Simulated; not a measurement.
## SiC/GaN/TiB2: a contact from a semiconductor to a metal

Aim: where the metal's Fermi level sits in the semiconductor's gap in SiC/GaN/TiB2, and what the stack passes. The semiconductor is SiC zinc blende(111), undoped, with its far face capped by hydrogen, and the metal is TiB2 AlB2(0001), with GaN zinc blende(111) between them (whole bilayers). After relaxation the nearest pair at the metal is Ti–Ga at 2.99 Å, at a slant. The common net has a side of 3.097 Å, which strains the semiconductor by +0.0 %, the layer between by -3.7 % and the metal by +2.2 %, against typed lattice constants near PBE's. The first steps treat the bulk crystals alone.

Calculated with an electronic-structure code; PBE DFT, plane waves, PAW files, in the first sound run; inputs show where later runs differ.

This is a report of a sequence of runs, with most program output left out.

### 1. The starting structure

The structure is cubic, space group F-43m (No. 216). The conventional cell has a = 4.380 Å, b = 4.380 Å, c = 4.380 Å, α = 90.00°, β = 90.00°, γ = 90.00°. Nearest to Si lie 4 C at 1.90 Å. Nearest to C lie 4 Si at 1.90 Å. Farther neighbours are not listed.

Coordinates:

```cif
data_structure
_symmetry_space_group_name_H-M 'F-43m'
_symmetry_Int_Tables_number 216
_cell_length_a 4.3799
_cell_length_b 4.3799
_cell_length_c 4.3799
_cell_angle_alpha 90.000
_cell_angle_beta 90.000
_cell_angle_gamma 90.000
_cell_volume 84.02
loop_
_atom_site_label
_atom_site_type_symbol
_atom_site_symmetry_multiplicity
_atom_site_Wyckoff_symbol
_atom_site_fract_x
_atom_site_fract_y
_atom_site_fract_z
_atom_site_occupancy
Si1 Si 4 a 0.00000 0.00000 0.00000 1
C1 C 4 c 0.25000 0.25000 0.25000 1
```

### 2. Layer spacing of the electrode, 6 atoms, electrode SiC zinc blende(111)

The electrode is held to the junction's net and relaxed along the normal; its spacing is used for the ideal lead layers.

File input.yaml:

```yaml
crystal:
  lattice:
    - [3.097, 0.0, 0.0]
    - [-1.5485, 2.6820806755, 0.0]
    - [0.0, 0.0, 7.5866014998]
  atoms:
    - { symbol: Si, position: [0.0, 0.0, 0.0] }
    - { symbol: C, position: [0.0, 0.0, 0.25] }
    - { symbol: Si, position: [0.3333333333, 0.6666666667, 0.3333333333] }
    - { symbol: C, position: [0.3333333333, 0.6666666667, 0.5833333333] }
    - { symbol: Si, position: [0.6666666667, 0.3333333333, 0.6666666667] }
    - { symbol: C, position: [0.6666666667, 0.3333333333, 0.9166666667] }
kpoints:
  mp_grid: { grid: [12, 12, 4] }
scf:
  occupations: { method: fermi_dirac, width: 0.1 }
  max_iter: 150
hamiltonian:
  xc: pbe
relax:
  f_tol: 0.01
  max_steps: 40
  cell: { fix: [a, b, angles] }
```

Launch:

```sh
> dft run input.yaml --threads 4 --pin off --max-ram 16384MiB --backend cpu --events-out ev --progress --plain --runs-dir out
```

Run time: 6.7 s. Hardware: 4 threads of Arm Neoverse V2, shared host; peak memory 0.41 GiB; 25 s of CPU time.

Little changed from the start: no atom moved by 0.005 Å and no cell edge by 0.1 %.

Numbers from this step:

```yaml
free_energy: -2661.4807 eV
fermi_energy: 10.07 eV
pressure: -0.01165 GPa
```

### 3. Layer spacing of the electrode, 3 atoms, electrode TiB2 AlB2(0001)

System of this step: TiB2. Symmetry: P6/mmm, No. 191, hexagonal system. Conventional cell: a = 3.097 Å, b = 3.097 Å, c = 3.180 Å, α = 90.00°, β = 90.00°, γ = 120.00°. Ti has 12 B at 2.39 Å nearest. B has 3 B at 1.79 Å and 6 Ti at 2.39 Å nearest. Farther neighbours are not listed.

input.yaml, the sections that differ from step 2:

```yaml
crystal:
  lattice:
    - [3.097, 0.0, 0.0]
    - [-1.5485, 2.6820806755, 0.0]
    - [0.0, 0.0, 3.1800042904]
  atoms:
    - { symbol: Ti, position: [0.0, 0.0, 0.0] }
    - { symbol: B, position: [0.3333333333, 0.6666666667, 0.5] }
    - { symbol: B, position: [0.6666666667, 0.3333333333, 0.5] }
kpoints:
  mp_grid: { grid: [12, 12, 10] }
# scf, hamiltonian, relax: as in step 2
```

It took 2.9 s on 4 threads; peak memory 0.34 GiB; 9.2 s of CPU time.

Relaxation path:

| step | energy less that of the first step (eV) | largest force component (eV/Å) | pressure (GPa) | volume (Å³) |
| --- | --- | --- | --- | --- |
| 1 | 0.0000 | 0.0000 | -7.94 | 26.41 |
| 2 | -0.0005 | 0.0000 | -8.85 | 26.54 |
| 3 | -0.0005 | 0.0000 | -8.80 | 26.53 |
| 4* | -0.0007 | 0.0000 | -8.79 | 26.53 |

Relaxation steps marked * repeat the geometry before them on a plane-wave basis chosen anew for their cell, so energy and pressure can jump there.

Forces are held to the 24 operations that the run works with; a distortion that breaks them can't arise in this run.

| conventional cell, symmetrised | before | after | change |
| --- | --- | --- | --- |
| a (Å) | 3.097 | 3.097 | -0.0 % |
| b (Å) | 3.097 | 3.097 | -0.0 % |
| c (Å) | 3.180 | 3.194 | +0.4 % |
| volume (Å³/atom) | 8.80 | 8.84 | +0.4 % |

The relaxed structure:

```xyz
3
Lattice="3.0970 0.0000 0.0000 -1.5485 2.6821 0.0000 0.0000 0.0000 3.1937" Properties=species:S:1:pos:R:3 pbc="T T T"
Ti    0.0000    0.0000    0.0000
B     0.0000    1.7881    1.5968
B     1.5485    0.8940    1.5968
```

This step gave:

| Item | Value |
| --- | --- |
| free energy | -2814.6537 eV |
| Fermi energy | 14.64 eV |
| pressure | -8.788 GPa |

### 4. Relaxation

System of this step: SiC/GaN/TiB2. The cell holds 20 atoms: 3 C, 3 Si, 3 N, 3 Ga, 3 Ti, 4 B and 1 H. Its edges and angles: a = 3.097 Å, b = 3.097 Å, c = 38.230 Å, α = 90.0°, β = 90.0°, γ = 120.0°. Vacuum lies along c.

The bonds at the contact set its dipole, and with it the barrier heights, so the interface is relaxed first in a short slab. The dipole correction removes the field between the unlike outer faces.

File input.yaml:

```yaml
crystal:
  lattice:
    - [3.097, 0.0, 0.0]
    - [-1.5485, 2.6820806755, 0.0]
    - [0.0, 0.0, 38.2302746389]
  atoms:
    - { symbol: C, position: [0.0, 0.0, 0.2092582404] }
    - { symbol: Si, position: [0.33333333, 0.66666667, 0.225795312] }
    - { symbol: C, position: [0.33333333, 0.66666667, 0.2754065271] }
    - { symbol: Si, position: [0.66666667, 0.33333333, 0.2919435987] }
    - { symbol: C, position: [0.66666667, 0.33333333, 0.3415548137] }
    - { symbol: Si, position: [0.0, 0.0, 0.3580918854] }
    - { symbol: "N", position: [0.0, 0.0, 0.4070059991] }
    - { symbol: Ga, position: [0.33333333, 0.66666667, 0.4246341839] }
    - { symbol: "N", position: [0.33333333, 0.66666667, 0.4775187385] }
    - { symbol: Ga, position: [0.66666667, 0.33333333, 0.4951469234] }
    - { symbol: "N", position: [0.66666667, 0.33333333, 0.548031478] }
    - { symbol: Ga, position: [0.0, 0.0, 0.5656596628] }
    - { symbol: Ti, position: [0.33333333, 0.66666667, 0.6243812341] }
    - { symbol: B, position: [0.66666667, 0.33333333, 0.6659713655] }
    - { symbol: B, position: [0.0, 0.0, 0.6659713655] }
    - { symbol: Ti, position: [0.33333333, 0.66666667, 0.7075614968] }
    - { symbol: B, position: [0.66666667, 0.33333333, 0.7491516282] }
    - { symbol: B, position: [0.0, 0.0, 0.7491516282] }
    - { symbol: Ti, position: [0.33333333, 0.66666667, 0.7907417596] }
    - { symbol: H, position: [0.0, 0.0, 0.1804852323] }
kpoints:
  mp_grid: { grid: [8, 8, 1] }
scf:
  occupations: { method: fermi_dirac, width: 0.1 }
  max_iter: 150
hamiltonian:
  xc: pbe
efield:
  axis: 3
  dipole_correction: true
relax:
  f_tol: 0.04
  max_steps: 60
output:
  forces: true
```

Elapsed: 46 s, on 4 threads; peak memory 0.99 GiB.

This run has no spin polarisation although its electron count is odd.

Relaxation path:

```csv
step,energy less that of the first step (eV),largest force component (eV/Å)
1,0.0000,2.5534
2,-0.4259,1.2866
3,-0.5659,0.7427
4,-0.5803,0.1509
5,-0.5812,0.0357
```

The run keeps the 6 symmetry operations that it works with, so distortions that break them were not tested.

The atoms that moved most (Å):

| atom | dx | dy | dz | length |
| --- | --- | --- | --- | --- |
| N11 | 0.000 | 0.000 | -0.164 | 0.164 |
| Ti13 | 0.000 | 0.000 | 0.159 | 0.159 |
| N9 | 0.000 | 0.000 | -0.152 | 0.152 |
| N7 | 0.000 | 0.000 | -0.141 | 0.141 |
| B18 | 0.000 | 0.000 | 0.116 | 0.116 |
| B17 | 0.000 | 0.000 | 0.115 | 0.115 |
| Ti16 | 0.000 | 0.000 | 0.092 | 0.092 |
| B15 | 0.000 | 0.000 | 0.082 | 0.082 |

This step gave:

- free energy: -23308.7636 eV
- Fermi energy: 6.808 eV

The largest force component on a free atom ends at 0.036 eV/Å. At one or more of this run's solves the program warned of density in the dipole ramp over its bound, where dipole, forces and levels can be off.

### 5. The contact's transmission, atomic planes in the barrier 4, gap between the electrodes 7.71 Å

This step: PBE DFT, plane waves, PAW files; ballistic transmission by layer matching between semi-infinite leads.

System of this step: SiC/GaN/TiB2. The cell holds 37 atoms: 7 C, 7 Si, 2 N, 2 Ga, 6 Ti, 12 B and 1 H. Cell: a = 3.097 Å, b = 3.097 Å, c = 56.080 Å, α = 90.0°, β = 90.0°, γ = 120.0°. Regions: left electrode, 14 atoms (7 C and 7 Si); barrier, 4 atoms (2 N and 2 Ga); right electrode, 18 atoms (6 Ti and 12 B). Vacuum lies along c.

The semiconductor is one lead and the metal the other. The lead's open channels mark its band edges against the Fermi level.

File input.yaml:

```yaml
crystal:
  lattice:
    - [3.097, 0.0, 0.0]
    - [-1.5485, 2.6820806755, 0.0]
    - [0.0, 0.0, 56.0797218926]
  atoms:
    - { symbol: C, position: [0.66666667, 0.33333333, 0.1444372355] }
    - { symbol: Si, position: [0.0, 0.0, 0.1557088559] }
    - { symbol: C, position: [0.0, 0.0, 0.1895279091] }
    - { symbol: Si, position: [0.33333333, 0.66666667, 0.2007995294] }
    - { symbol: C, position: [0.33333333, 0.66666667, 0.2346185826] }
    - { symbol: Si, position: [0.66666667, 0.33333333, 0.2458902029] }
    - { symbol: C, position: [0.66666667, 0.33333333, 0.2797092561] }
    - { symbol: Si, position: [0.0, 0.0, 0.2909808765] }
    - { symbol: C, position: [0.0, 0.0, 0.3247999296] }
    - { symbol: Si, position: [0.33333333, 0.66666667, 0.33607155] }
    - { symbol: C, position: [0.33333333, 0.66666667, 0.3698906031] }
    - { symbol: Si, position: [0.66666667, 0.33333333, 0.3811622235] }
    - { symbol: C, position: [0.66666667, 0.33333333, 0.4152195764] }
    - { symbol: Si, position: [0.0, 0.0, 0.4259763108] }
    - { symbol: "N", position: [0.0, 0.0, 0.4577175377] }
    - { symbol: Ga, position: [0.33333333, 0.66666667, 0.4718173904] }
    - { symbol: "N", position: [0.33333333, 0.66666667, 0.5055949673] }
    - { symbol: Ga, position: [0.66666667, 0.33333333, 0.5206824594] }
    - { symbol: Ti, position: [0.0, 0.0, 0.5634044674] }
    - { symbol: B, position: [0.33333333, 0.66666667, 0.5901637674] }
    - { symbol: B, position: [0.66666667, 0.33333333, 0.5903849902] }
    - { symbol: Ti, position: [0.0, 0.0, 0.6189073086] }
    - { symbol: B, position: [0.33333333, 0.66666667, 0.6473817963] }
    - { symbol: B, position: [0.66666667, 0.33333333, 0.6473817963] }
    - { symbol: Ti, position: [0.0, 0.0, 0.6758562839] }
    - { symbol: B, position: [0.33333333, 0.66666667, 0.7043307716] }
    - { symbol: B, position: [0.66666667, 0.33333333, 0.7043307716] }
    - { symbol: Ti, position: [0.0, 0.0, 0.7328052593] }
    - { symbol: B, position: [0.33333333, 0.66666667, 0.761279747] }
    - { symbol: B, position: [0.66666667, 0.33333333, 0.761279747] }
    - { symbol: Ti, position: [0.0, 0.0, 0.7897542346] }
    - { symbol: B, position: [0.33333333, 0.66666667, 0.8182287223] }
    - { symbol: B, position: [0.66666667, 0.33333333, 0.8182287223] }
    - { symbol: Ti, position: [0.0, 0.0, 0.84670321] }
    - { symbol: B, position: [0.33333333, 0.66666667, 0.8751776977] }
    - { symbol: B, position: [0.66666667, 0.33333333, 0.8751776977] }
    - { symbol: H, position: [0.66666667, 0.33333333, 0.1248223023] }
kpoints:
  mp_grid: { grid: [12, 12, 1] }
scf:
  occupations: { method: fermi_dirac, width: 0.1 }
  max_iter: 150
hamiltonian:
  xc: pbe
efield:
  axis: 3
  dipole_correction: true
output:
  transmission:
    kmesh: [18, 18]
    e_range: [-2.5, 2.5]
    de: 0.05
    leads: [[5, 7], [27, 30]]
  dos: { projected: true, e_range: [-6, 5], de: 0.05 }
  write_potential: true
  write_density: true
  volumetric_format: npy
  elf: true
```

Run time: 3.2 min. Hardware: 4 threads; peak memory 2.5 GiB.

Numbers from this step:

```
free energy                                         : -31446.6093 eV
Fermi energy                                        : 8.457 eV
level to which the leads are filled                 : 0 eV from the Fermi level
transmission at the Fermi level (a spin, zone mean) : 0
channels of the lower lead                          : 0.02778
channels of the upper lead                          : 0.1944
potential step in the lower lead                    : 91.1 meV
potential step in the upper lead                    : 112.8 meV
```

One spin. The transmission, zone mean by energy, zero at the Fermi level:

energy (eV), transmission, zone mean and a bar:
```
   -2.400     0.0117 ####
   -2.200     0.0080 ###
   -2.000     0.0058 ##
   -1.800     0.0122 ####
   -1.650     0.0226 ########
   -1.600     0.0143 #####
   -1.400     0.0000 
   -1.200     0.0000 
   -1.000     0.0000 
   -0.800     0.0000 
   -0.600     0.0000 
   -0.400     0.0000 
   -0.200     0.0000 
    0.000     0.0000 
    0.200     0.0000 
    0.400     0.0000 
    0.600     0.0012 
    0.800     0.0019 #
    1.000     0.0086 ###
    1.200     0.0075 ###
    1.400     0.0071 ###
    1.600     0.0140 #####
    1.800     0.0210 #######
    2.000     0.0344 ############
    2.200     0.0484 #################
    2.400     0.0848 ##############################
```

One spin. Open channels, zone mean against energy, zero at the Fermi level:

```
energy (eV)  lower lead  upper lead
     -2.400       0.861       0.883
     -2.200       0.620       0.790
     -2.000       0.435       0.781
     -1.800       0.287       0.725
     -1.600       0.120       0.744
     -1.400           0       0.880
     -1.200           0       0.843
     -1.000           0       0.731
     -0.800           0       0.676
     -0.600           0       0.639
     -0.400           0       0.299
     -0.200           0       0.269
      0.000      0.0278       0.194
      0.200      0.0648       0.472
      0.400       0.120       0.694
      0.600       0.176       0.830
      0.800       0.213       0.960
      1.000       0.306        1.03
      1.200       0.343        1.20
      1.400       0.361        1.41
      1.600       0.472        1.54
      1.800       0.528        1.64
      2.000       0.602        1.85
      2.200       0.639        2.05
      2.400       0.843        1.98
```

Projected DOS an atom over height of the atomic layer and energy from the Fermi level. Layers: H C Si C Si C Si C Si C Si C Si C Si N Ga N Ga Ti B2 Ti B2 Ti B2 Ti B2 Ti B2 Ti B2; projections on atoms miss part of the total, and the computed bands can run out at the top of the range; a column is the mean of 2 neighbouring layers, the last of those left over.

Ten even steps from '_' (0.00 states/eV) to '@' (1.54 states/eV), each cell a mean:
```
__::............::..::::::::::..
..::....::::::....::::------::__
..::::::....::::::====----==--__
....::::::::::..::##++==++==%%..
......__..........**@@@@@@@@@@..
______________..__==**%%%%##**..
__________________====++++++--__
__________________++--------::__
__________________##::::::::..__
__________________==............
__________________::........::==
__________________--::..........
________________..++::::::::::--
..______________--++::::::::::::
....::::......__::::::::::------
::--------::::..::..========--::
::------------::::..----------::
::==--------------..::::::::::::
::----------------..::::::::::..
::----------------..::::::::....
::::::::::::::--..__............
::::::::::::::--................
```
Columns: height of the atomic layer (Å) from 7.55 to 49.1 (not evenly spaced); rows upwards: energy from the Fermi level (eV) from -6 to 5.

Valence density in the ca plane at fractional y = 0.333, with atoms of C and Si and Ga and B and H within 0.2 Å of it. It is the smooth field of the valence electrons, not physical close to the nuclei.

Values in e/Å³, 5 rows by 16 columns, each cell a mean:
```
 0  0  0  0  0  1  0  0  0  0  0  2  0  0  0  1
 0  0  0  0  1  2  0  0  0  0  1 18  0  0  0  1
 0  0  0  0  0  1  0  0  0  0  0  3  0  0  0  1
 1  0  0  0  0  0  0  0  0  0  0  0  0  0  0  0
 1  0  0  0  0  0  0  0  0  0  0  0  0  0  0  0
```
Columns run along c (16.0 Å, from fractional 0.32 to 0.61 of the cell), rows up along a (3.1 Å). Atoms in or near the plane, at fractional coordinates: Si at (0.38, 0.67), C at (0.42, 0.67), Ga at (0.52, 0.67), B at (0.59, 0.67).

ELF in the ca plane at fractional y = 0.333, with atoms of C and Si and Ga and B and H within 0.2 Å of it. It is the smooth field of the valence electrons, not physical close to the nuclei.

Values, 5 rows by 16 columns, each cell a mean:
```
0.35 0.19 0.42 0.47 0.64 0.74 0.44 0.17 0.18 0.12 0.24 0.18 0.51 0.24 0.52 0.58
0.06 0.06 0.23 0.24 0.83 0.35 0.42 0.03 0.06 0.05 0.15 0.07 0.55 0.46 0.55 0.21
0.33 0.18 0.42 0.46 0.64 0.73 0.43 0.16 0.17 0.12 0.25 0.17 0.52 0.25 0.53 0.57
0.82 0.44 0.54 0.62 0.21 0.55 0.34 0.52 0.32 0.26 0.57 0.26 0.25 0.16 0.32 0.58
0.82 0.45 0.54 0.62 0.19 0.54 0.34 0.53 0.32 0.26 0.58 0.26 0.24 0.17 0.32 0.57
```
Columns run along c (16.0 Å, from fractional 0.32 to 0.61 of the cell), rows up along a (3.1 Å). Atoms in or near the plane, at fractional coordinates: Si at (0.38, 0.67), C at (0.42, 0.67), Ga at (0.52, 0.67), B at (0.59, 0.67).

Electrostatic potential energy in the ca plane at fractional y = 0.333, with atoms of C and Si and Ga and B and H within 0.2 Å of it. With pseudopotentials it is smooth inside the atoms' cores, unlike the true potential.

Values in eV, 5 rows by 16 columns, each cell a mean:
```
  8   9   7   9  -4  -7   8   7  -3  -2   7   0  -6   6   3  -9
  9  10   9   9 -10 -12   8  10 -21 -18   9 -13 -25   8  -6 -32
  8   9   7   9  -4  -7   8   7  -4  -3   7  -1  -7   6   3 -10
  4   6   0   9   7   7   7  -2   4   5  -2   4   5  -1   3   5
  4   6   0   9   8   7   7  -2   5   5  -3   4   5  -2   3   5
```
Columns run along c (16.0 Å, from fractional 0.43 to 0.72 of the cell; values clipped at the 3rd and 97th percentile), rows up along a (3.1 Å). Atoms in or near the plane, at fractional coordinates: Ga at (0.52, 0.67), B at (0.59, 0.67), B at (0.65, 0.67), B at (0.70, 0.67).

The semiconductor's channels close between -1.55 and -0.10 eV. In the worse lead the potential repeats within 113 meV, which the program flags as too much for a lead, so the metal lead, which has this step, is on the short side. At one or more of this run's solves the program warned of density in the dipole ramp over its bound, where dipole, forces and levels can be off.

(Continued in part 2 of 3.)

[Logs are printed without paths, hosts, clocks, repeated set-up lines and the standing remarks that a program may print on its own settings, such as how far it seeks lower states.]

[Hosts, paths, dates, database ids (printed as entryN), source tags and the programs' standing remarks are cut or masked in the printed files.]
